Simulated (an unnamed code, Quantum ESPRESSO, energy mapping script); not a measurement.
# CrSe2 in the CdI2 structure: J from the energies of magnetic orders

How strongly do the moments of CrSe2 in the CdI2 structure couple under LDA+U (3.85 eV), QE, GBRV? The plan is to run several orders and fit a Heisenberg model.

Main program and level: Quantum ESPRESSO 7.5; LDA with U = 3.85 eV on Cr d, ortho-atomic projectors; plane waves, U on orthogonalised atomic orbitals unless named otherwise, collinear spin, no spin–orbit coupling.

## (1) Starting point

The structure is trigonal, space group P-3m1 (No. 164). The conventional cell has a = 3.528 Å, b = 3.528 Å, c = 5.308 Å, α = 90.00°, β = 90.00°, γ = 120.00°. Nearest to Cr lie 6 Se at 2.49 Å. Se has 3 Cr at 2.49 Å nearest. CdI2 prototype, lattice guessed from radii. Farther neighbours and most contacts between anions are not listed.

This cell was built for the study (CdI2 prototype, lattice guessed from radii), not taken from an experiment; the compound need not form in this structure.

The cell was relaxed beforehand in the unnamed code under PBEsol with U = 3.68 eV on Cr d, ortho-atomic projectors, D3(BJ) dispersion, from parallel moments.

A Hubbard U penalises fractional filling of the shell. It raises the cost of virtual hops to the neighbours, so couplings that rest on such hops usually weaken. These runs use Quantum ESPRESSO.

## (2) Run 1 (parallel; cell A, 6 atoms)

The parallel order is the zero of energy for this cell and mesh.

The potential files are GBRV's for LDA; pw.x takes the functional from them.

pw.in reads:

```
&control
  calculation = 'scf'
  prefix = 'pw'
  outdir = './tmp/'
  pseudo_dir = './pseudo/'
  verbosity = 'low'
/
&system
  ibrav = 0
  nat = 6
  ntyp = 2
  ecutwfc = 45
  ecutrho = 360
  nbnd = 41
  occupations = 'smearing'
  smearing = 'fd'
  degauss = 0.00367493
  nspin = 2
  starting_magnetization(1) = 0.2143
/
&electrons
  conv_thr = 1.5e-08
  electron_maxstep = 120
  mixing_beta = 0.3
  mixing_mode = 'plain'
/
ATOMIC_SPECIES
  Cr 51.9961 Cr.upf
  Se 78.9710 Se.upf
CELL_PARAMETERS angstrom
  -3.52805220 0.00000000 0.00000000
  0.00000000 0.00000000 -5.30832437
  0.00000000 -6.11076566 0.00000000
ATOMIC_POSITIONS crystal
  Cr 0.50000000 0.00000000 0.50000000
  Cr 0.00000000 0.00000000 0.00000000
  Se 0.50000000 0.73059478 0.16666667
  Se 0.00000000 0.73059478 0.66666667
  Se 0.00000000 0.26940522 0.33333333
  Se 0.50000000 0.26940522 0.83333333
K_POINTS automatic
  8 6 5 0 0 0
HUBBARD {ortho-atomic}
U Cr-3d 3.85
```

Command:

```bash
> OMP_NUM_THREADS=1 mpirun -n 4 pw.x -nk 4 -in pw.in > pw.out
```

Log:

```text
Program PWSCF v.7.5 starts
[...]
unit-cell volume          =     772.2976 (a.u.)^3
     number of atoms/cell      =            6
[...]
number of electrons       =        52.00
     number of Kohn-Sham states=           41
     kinetic-energy cutoff     =      45.0000  Ry
     charge density cutoff     =     360.0000  Ry
     scf convergence threshold =      1.5E-08
[...]
Exchange-correlation= SLA  PZ   NOGX NOGC
[...]
Hubbard projectors: ortho-atomic
     Hubbard parameters of DFT+U (Dudarev formulation) in eV:
[...]
atomic species   magnetization
[...]
4 Sym. Ops., with inversion, found
[...]
number of k points=    80  Fermi-Dirac smearing, width (Ry)=  0.0037
[...]
Number of occupied Hubbard levels =    6.8000
     Atomic wfc used for Hubbard projectors are orthogonalized
[...]
iteration #  1     ecut=    45.00 Ry     beta= 0.30
[...]
Number of occupied Hubbard levels =    7.6074
[...]
total energy              =    -523.14578262 Ry
     estimated scf accuracy    <       1.24480352 Ry
     total magnetization       =     4.38 Bohr mag/cell
     absolute magnetization    =     6.55 Bohr mag/cell
     iteration #  2     ecut=    45.00 Ry     beta= 0.30
[...]
total energy              =    -523.32180261 Ry
     estimated scf accuracy    <       1.56694462 Ry
     total magnetization       =     5.65 Bohr mag/cell
     absolute magnetization    =     7.54 Bohr mag/cell
     iteration #  3     ecut=    45.00 Ry     beta= 0.30
[...]
total energy              =    -523.48734558 Ry
     estimated scf accuracy    <       0.06135440 Ry
     total magnetization       =     5.26 Bohr mag/cell
     absolute magnetization    =     7.32 Bohr mag/cell
     iteration #  4     ecut=    45.00 Ry     beta= 0.30
[...]
total energy              =    -523.50432530 Ry
     estimated scf accuracy    <       0.01835420 Ry
     total magnetization       =     5.35 Bohr mag/cell
     absolute magnetization    =     7.52 Bohr mag/cell
     iteration #  5     ecut=    45.00 Ry     beta= 0.30
[...]
total energy              =    -523.50717364 Ry
     estimated scf accuracy    <       0.00437689 Ry
     total magnetization       =     5.37 Bohr mag/cell
     absolute magnetization    =     7.66 Bohr mag/cell
     iteration #  6     ecut=    45.00 Ry     beta= 0.30
[...]
total energy              =    -523.50762671 Ry
     estimated scf accuracy    <       0.00029896 Ry
     total magnetization       =     5.35 Bohr mag/cell
     absolute magnetization    =     7.72 Bohr mag/cell
     iteration #  7     ecut=    45.00 Ry     beta= 0.30
[...]
total energy              =    -523.50771279 Ry
     estimated scf accuracy    <       0.00018010 Ry
     total magnetization       =     5.35 Bohr mag/cell
     absolute magnetization    =     7.75 Bohr mag/cell
     iteration #  8     ecut=    45.00 Ry     beta= 0.30
[...]
total energy              =    -523.50774458 Ry
     estimated scf accuracy    <       0.00002367 Ry
     total magnetization       =     5.35 Bohr mag/cell
     absolute magnetization    =     7.76 Bohr mag/cell
     iteration #  9     ecut=    45.00 Ry     beta= 0.30
[...]
total energy              =    -523.50776233 Ry
     estimated scf accuracy    <       0.00001021 Ry
     total magnetization       =     5.35 Bohr mag/cell
     absolute magnetization    =     7.77 Bohr mag/cell
     iteration # 10     ecut=    45.00 Ry     beta= 0.30
[...]
total energy              =    -523.50776922 Ry
     estimated scf accuracy    <       0.00000150 Ry
     total magnetization       =     5.35 Bohr mag/cell
     absolute magnetization    =     7.79 Bohr mag/cell
     iteration # 11     ecut=    45.00 Ry     beta= 0.30
[...]
total energy              =    -523.50776977 Ry
     estimated scf accuracy    <       0.00000038 Ry
     total magnetization       =     5.35 Bohr mag/cell
     absolute magnetization    =     7.79 Bohr mag/cell
     iteration # 12     ecut=    45.00 Ry     beta= 0.30
[...]
total energy              =    -523.50777016 Ry
     estimated scf accuracy    <       0.00000004 Ry
     total magnetization       =     5.35 Bohr mag/cell
     absolute magnetization    =     7.79 Bohr mag/cell
     iteration # 13     ecut=    45.00 Ry     beta= 0.30
[...]
total energy              =    -523.50777019 Ry
     estimated scf accuracy    <       0.00000002 Ry
     total magnetization       =     5.35 Bohr mag/cell
     absolute magnetization    =     7.79 Bohr mag/cell
     iteration # 14     ecut=    45.00 Ry     beta= 0.30
[...]
Magnetic moment per site  (integrated on atomic sphere of radius R)
     atom   1 (R=0.291)  charge= 12.1325  magn=  2.9881
     atom   2 (R=0.291)  charge= 12.1325  magn=  2.9881
     atom   3 (R=0.291)  charge=  3.6993  magn= -0.2201
     atom   4 (R=0.291)  charge=  3.6993  magn= -0.2201
     atom   5 (R=0.291)  charge=  3.6993  magn= -0.2201
     atom   6 (R=0.291)  charge=  3.6993  magn= -0.2201
     End of self-consistent calculation
     =================== HUBBARD OCCUPATIONS ===================
     ------------------------ ATOM    1 ------------------------
     Tr[ns(  1)] (up, down, total) =   3.95119  0.59155  4.54274
     Atomic magnetic moment for atom   1 =   3.35964
     SPIN  1
     eigenvalues:
       0.549  0.549  0.950  0.951  0.952
     eigenvectors (columns):
      -0.003 -0.000 -0.814 -0.000 -0.581
       0.000 -0.838  0.000 -0.545  0.000
      -0.837 -0.000  0.320 -0.000 -0.444
      -0.548 -0.000 -0.485  0.000  0.682
       0.000 -0.545 -0.000  0.838 -0.000
     occupation matrix ns (before diag.):
       0.951 -0.000 -0.000 -0.001  0.000
      -0.000  0.669 -0.000  0.000 -0.183
      -0.000 -0.000  0.669 -0.185  0.000
      -0.001  0.000 -0.185  0.831 -0.000
[...]
SPIN  2
     eigenvalues:
[...]
eigenvectors (columns):
[...]
occupation matrix ns (before diag.):
[...]
------------------------ ATOM    2 ------------------------
     Tr[ns(  2)] (up, down, total) =   3.95119  0.59155  4.54274
     Atomic magnetic moment for atom   2 =   3.35963
     SPIN  1
     eigenvalues:
[...]
eigenvectors (columns):
[...]
occupation matrix ns (before diag.):
[...]
SPIN  2
     eigenvalues:
[...]
eigenvectors (columns):
[...]
occupation matrix ns (before diag.):
       0.048 -0.000  0.000  0.000  0.000
      -0.000  0.165 -0.000  0.000  0.081
       0.000 -0.000  0.165  0.081  0.000
       0.000  0.000  0.081  0.107 -0.000
       0.000  0.081  0.000 -0.000  0.107
     Number of occupied Hubbard levels =    9.0855
     Number of k-points >= 100: set verbosity='high' to print the bands.
     the Fermi energy is     8.5166 ev
!    total energy              =    -523.50777019 Ry
     estimated scf accuracy    <          4.8E-09 Ry
     smearing contrib. (-TS)   =      -0.00168125 Ry
     internal energy E=F+TS    =    -523.50608894 Ry
     The total energy is F=E-TS. E is the sum of the following terms:
     one-electron contribution =    -246.46713334 Ry
     hartree contribution      =     144.46956240 Ry
     xc contribution           =    -161.88680281 Ry
     ewald contribution        =    -259.93878683 Ry
     Hubbard energy            =       0.31707165 Ry
     total magnetization       =     5.35 Bohr mag/cell
     absolute magnetization    =     7.79 Bohr mag/cell
     convergence has been achieved in  14 iterations
=------------------------------------------------------------------------------=
   JOB DONE.
=------------------------------------------------------------------------------=
```

It took 2.3 min on 4 MPI ranks of Arm Neoverse V2, shared host; peak memory 1.1 GiB; 9.2 min of CPU time.

Spin moment in the sphere by atom:

```tsv
atom	spin moment in the sphere (μB)
Cr1	2.99
Cr2	2.99
Se3	-0.22
Se4	-0.22
Se5	-0.22
Se6	-0.22
```

The run ends ferromagnetic.

## (3) Run 2 (compensated +−; cell A, 6 atoms)

This order reverses 4 of the 6 neighbours at 3.53 Å, 0 of the 2 neighbours at 5.31 Å and 4 of the 6 neighbours at 6.11 Å, counted for an average magnetic atom.

pw.in, as its differences from that of step 2:

```diff
@@ -10,6 +10,6 @@
   nat = 6
-  ntyp = 2
+  ntyp = 3
   ecutwfc = 45
   ecutrho = 360
-  nbnd = 41
+  nbnd = 38
   occupations = 'smearing'
@@ -19,2 +19,3 @@
   starting_magnetization(1) = 0.2143
+  starting_magnetization(2) = -0.2143
 /
@@ -27,3 +28,4 @@
 ATOMIC_SPECIES
-  Cr 51.9961 Cr.upf
+  Cr1 51.9961 Cr.upf
+  Cr2 51.9961 Cr.upf
   Se 78.9710 Se.upf
@@ -34,4 +36,4 @@
 ATOMIC_POSITIONS crystal
-  Cr 0.50000000 0.00000000 0.50000000
-  Cr 0.00000000 0.00000000 0.00000000
+  Cr1 0.50000000 0.00000000 0.50000000
+  Cr2 0.00000000 0.00000000 0.00000000
   Se 0.50000000 0.73059478 0.16666667
@@ -43,2 +45,3 @@
 HUBBARD {ortho-atomic}
-U Cr-3d 3.85
+U Cr1-3d 3.85
+U Cr2-3d 3.85
```

Log:

```text
[banner, memory and clock lines left out]
Program PWSCF v.7.5 starts
[...]
unit-cell volume          =     772.2976 (a.u.)^3
     number of atoms/cell      =            6
[...]
number of electrons       =        52.00
     number of Kohn-Sham states=           38
     kinetic-energy cutoff     =      45.0000  Ry
     charge density cutoff     =     360.0000  Ry
     scf convergence threshold =      1.5E-08
[...]
Exchange-correlation= SLA  PZ   NOGX NOGC
[...]
Hubbard projectors: ortho-atomic
     Hubbard parameters of DFT+U (Dudarev formulation) in eV:
[...]
atomic species   magnetization
[...]
4 Sym. Ops., with inversion, found
[...]
number of k points=    80  Fermi-Dirac smearing, width (Ry)=  0.0037
[...]
Number of occupied Hubbard levels =    6.8000
     Atomic wfc used for Hubbard projectors are orthogonalized
[...]
iteration #  1     ecut=    45.00 Ry     beta= 0.30
[...]
Number of occupied Hubbard levels =    7.6242
[...]
total energy              =    -523.15689264 Ry
     estimated scf accuracy    <       1.20912716 Ry
     total magnetization       =    -0.00 Bohr mag/cell
     absolute magnetization    =     6.13 Bohr mag/cell
     iteration #  2     ecut=    45.00 Ry     beta= 0.30
[...]
total energy              =    -523.32933480 Ry
     estimated scf accuracy    <       1.45154201 Ry
     total magnetization       =    -0.00 Bohr mag/cell
     absolute magnetization    =     7.20 Bohr mag/cell
     iteration #  3     ecut=    45.00 Ry     beta= 0.30
[...]
total energy              =    -523.48137083 Ry
     estimated scf accuracy    <       0.06069710 Ry
     total magnetization       =    -0.00 Bohr mag/cell
     absolute magnetization    =     6.87 Bohr mag/cell
[...]
total energy              =    -523.50069266 Ry
[...]
iteration # 13     ecut=    45.00 Ry     beta= 0.30
[...]
total energy              =    -523.50069269 Ry
     estimated scf accuracy    <       0.00000002 Ry
     total magnetization       =     0.00 Bohr mag/cell
     absolute magnetization    =     7.22 Bohr mag/cell
     iteration # 14     ecut=    45.00 Ry     beta= 0.30
[...]
Magnetic moment per site  (integrated on atomic sphere of radius R)
     atom   1 (R=0.291)  charge= 12.1295  magn=  2.9814
     atom   2 (R=0.291)  charge= 12.1294  magn= -2.9814
     atom   3 (R=0.291)  charge=  3.6998  magn=  0.0593
     atom   4 (R=0.291)  charge=  3.6997  magn= -0.0594
     atom   5 (R=0.291)  charge=  3.6997  magn= -0.0594
     atom   6 (R=0.291)  charge=  3.6998  magn=  0.0593
     End of self-consistent calculation
     =================== HUBBARD OCCUPATIONS ===================
     ------------------------ ATOM    1 ------------------------
     Tr[ns(  1)] (up, down, total) =   3.94371  0.59126  4.53497
     Atomic magnetic moment for atom   1 =   3.35245
     SPIN  1
     eigenvalues:
       0.539  0.549  0.945  0.952  0.959
     eigenvectors (columns):
       0.000 -0.036 -0.967 -0.000 -0.254
      -0.821 -0.000 -0.000 -0.572  0.000
[...]
occupation matrix ns (before diag.):
[...]
SPIN  2
     eigenvalues:
[...]
eigenvectors (columns):
[...]
occupation matrix ns (before diag.):
[...]
------------------------ ATOM    2 ------------------------
     Tr[ns(  2)] (up, down, total) =   0.59126  3.94371  4.53496
     Atomic magnetic moment for atom   2 =  -3.35245
     SPIN  1
     eigenvalues:
[...]
eigenvectors (columns):
[...]
occupation matrix ns (before diag.):
[...]
SPIN  2
     eigenvalues:
[...]
eigenvectors (columns):
[...]
occupation matrix ns (before diag.):
[...]
-0.011  0.000 -0.190  0.828 -0.000
       0.000 -0.194  0.000 -0.000  0.817
     Number of occupied Hubbard levels =    9.0699
     Number of k-points >= 100: set verbosity='high' to print the bands.
     the Fermi energy is     8.6122 ev
!    total energy              =    -523.50069269 Ry
     estimated scf accuracy    <          1.3E-09 Ry
     smearing contrib. (-TS)   =      -0.00176695 Ry
     internal energy E=F+TS    =    -523.49892574 Ry
     The total energy is F=E-TS. E is the sum of the following terms:
     one-electron contribution =    -246.38843651 Ry
     hartree contribution      =     144.39219359 Ry
     xc contribution           =    -161.87934820 Ry
     ewald contribution        =    -259.93878683 Ry
     Hubbard energy            =       0.31545221 Ry
     total magnetization       =     0.00 Bohr mag/cell
     absolute magnetization    =     7.23 Bohr mag/cell
     convergence has been achieved in  14 iterations
```

It took 2.2 min on 4 MPI ranks; peak memory 1.1 GiB.

Spin moment in the sphere by atom:

```tsv
atom	spin moment in the sphere (μB)
Cr1	2.98
Cr2	-2.98
Se3	0.06
Se4	-0.06
Se5	-0.06
Se6	0.06
```

The run ends antiferromagnetic, 48.44 meV a magnetic atom above the parallel order of its cell (energies taken at zero occupation width, not the printed F).

## (4) Parallel start in cell B (6 atoms)

A new cell needs its own zero of energy.

This run holds the same structure in another cell (b 5.308 → 3.528 Å, c 6.111 → 10.617 Å, γ 90.0 → 120.0°).

pw.in reads:

```
&control
  calculation = 'scf'
  prefix = 'pw'
  outdir = './tmp/'
  pseudo_dir = './pseudo/'
  verbosity = 'low'
/
&system
  ibrav = 0
  nat = 6
  ntyp = 2
  ecutwfc = 45
  ecutrho = 360
  nbnd = 41
  occupations = 'smearing'
  smearing = 'fd'
  degauss = 0.00367493
  nspin = 2
  starting_magnetization(1) = 0.2143
/
&electrons
  conv_thr = 1.5e-08
  electron_maxstep = 120
  mixing_beta = 0.3
  mixing_mode = 'plain'
/
ATOMIC_SPECIES
  Cr 51.9961 Cr.upf
  Se 78.9710 Se.upf
CELL_PARAMETERS angstrom
  3.52805220 0.00000000 0.00000000
  -1.76402610 3.05538283 0.00000000
  0.00000000 0.00000000 10.61664873
ATOMIC_POSITIONS crystal
  Cr 0.00000000 0.00000000 0.00000000
  Cr 0.00000000 0.00000000 0.50000000
  Se 0.33333333 0.66666667 0.13470261
  Se 0.33333333 0.66666667 0.63470261
  Se 0.66666667 0.33333333 0.36529739
  Se 0.66666667 0.33333333 0.86529739
K_POINTS automatic
  10 10 3 0 0 0
HUBBARD {ortho-atomic}
U Cr-3d 3.85
```

Log:

```text
[banner, memory and clock lines left out]
Program PWSCF v.7.5 starts
[...]
unit-cell volume          =     772.2976 (a.u.)^3
     number of atoms/cell      =            6
[...]
number of electrons       =        52.00
     number of Kohn-Sham states=           41
     kinetic-energy cutoff     =      45.0000  Ry
     charge density cutoff     =     360.0000  Ry
[...]
The total energy is F=E-TS. E is the sum of the following terms:
     one-electron contribution =    -246.46079230 Ry
     hartree contribution      =     144.46200719 Ry
     xc contribution           =    -161.88592215 Ry
     ewald contribution        =    -259.93878696 Ry
     Hubbard energy            =       0.31786490 Ry
     total magnetization       =     5.31 Bohr mag/cell
     absolute magnetization    =     7.81 Bohr mag/cell
     convergence has been achieved in  14 iterations
[key lines of the parts left out:]
!    total energy              =    -523.50740912 Ry
the Fermi energy is     8.5485 ev
```

Wall time 75 s (4 MPI ranks); peak memory 0.83 GiB; 5 min of CPU time.

The run ends ferromagnetic. For each magnetic atom its energy differs from the parallel run of the first cell by 2.79 meV, an error that one common reference would have brought in.

## (5) Run 4 (compensated +−; cell B, 6 atoms)

This order reverses 0 of the 6 neighbours at 3.53 Å, 2 of the 2 neighbours at 5.31 Å and 0 of the 6 neighbours at 6.11 Å, counted for an average magnetic atom.

pw.in, as its differences from that of step 4:

```diff
@@ -10,6 +10,6 @@
   nat = 6
-  ntyp = 2
+  ntyp = 3
   ecutwfc = 45
   ecutrho = 360
-  nbnd = 41
+  nbnd = 38
   occupations = 'smearing'
@@ -19,2 +19,3 @@
   starting_magnetization(1) = 0.2143
+  starting_magnetization(2) = -0.2143
 /
@@ -27,3 +28,4 @@
 ATOMIC_SPECIES
-  Cr 51.9961 Cr.upf
+  Cr1 51.9961 Cr.upf
+  Cr2 51.9961 Cr.upf
   Se 78.9710 Se.upf
@@ -34,4 +36,4 @@
 ATOMIC_POSITIONS crystal
-  Cr 0.00000000 0.00000000 0.00000000
-  Cr 0.00000000 0.00000000 0.50000000
+  Cr1 0.00000000 0.00000000 0.00000000
+  Cr2 0.00000000 0.00000000 0.50000000
   Se 0.33333333 0.66666667 0.13470261
@@ -43,2 +45,3 @@
 HUBBARD {ortho-atomic}
-U Cr-3d 3.85
+U Cr1-3d 3.85
+U Cr2-3d 3.85
```

Log:

```text
[banner, memory and clock lines left out]
Program PWSCF v.7.5 starts
[...]
unit-cell volume          =     772.2976 (a.u.)^3
     number of atoms/cell      =            6
[...]
number of electrons       =        52.00
     number of Kohn-Sham states=           38
     kinetic-energy cutoff     =      45.0000  Ry
     charge density cutoff     =     360.0000  Ry
[...]
The total energy is F=E-TS. E is the sum of the following terms:
     one-electron contribution =    -246.51776499 Ry
     hartree contribution      =     144.55084304 Ry
     xc contribution           =    -161.91162362 Ry
     ewald contribution        =    -259.93878696 Ry
     Hubbard energy            =       0.30933494 Ry
     total magnetization       =    -0.00 Bohr mag/cell
     absolute magnetization    =     7.97 Bohr mag/cell
     convergence has been achieved in  14 iterations
[key lines of the parts left out:]
!    total energy              =    -523.50995945 Ry
the Fermi energy is     8.5948 ev
```

Wall time 69 s (4 MPI ranks); peak memory 0.88 GiB; 4.6 min of CPU time.

The run ends antiferromagnetic, 16.73 meV a magnetic atom below the parallel order of its cell (energies taken at zero occupation width, not the printed F).

[end of part 1 of 2]

[Logs and program files are shortened in this print: banners, set-up blocks, solver, clock and traceback lines can be left out without a mark of their own.]

[Logs are printed without paths, hosts, clocks, repeated set-up lines and the standing remarks that a program may print on its own settings, such as how far it seeks lower states.]

[Hosts, paths, dates, database ids (printed as entryN), source tags and the programs' standing remarks are cut or masked in the printed files.]

[Where a cell is said to come from a database of computed structures, the database is the Materials Project.]
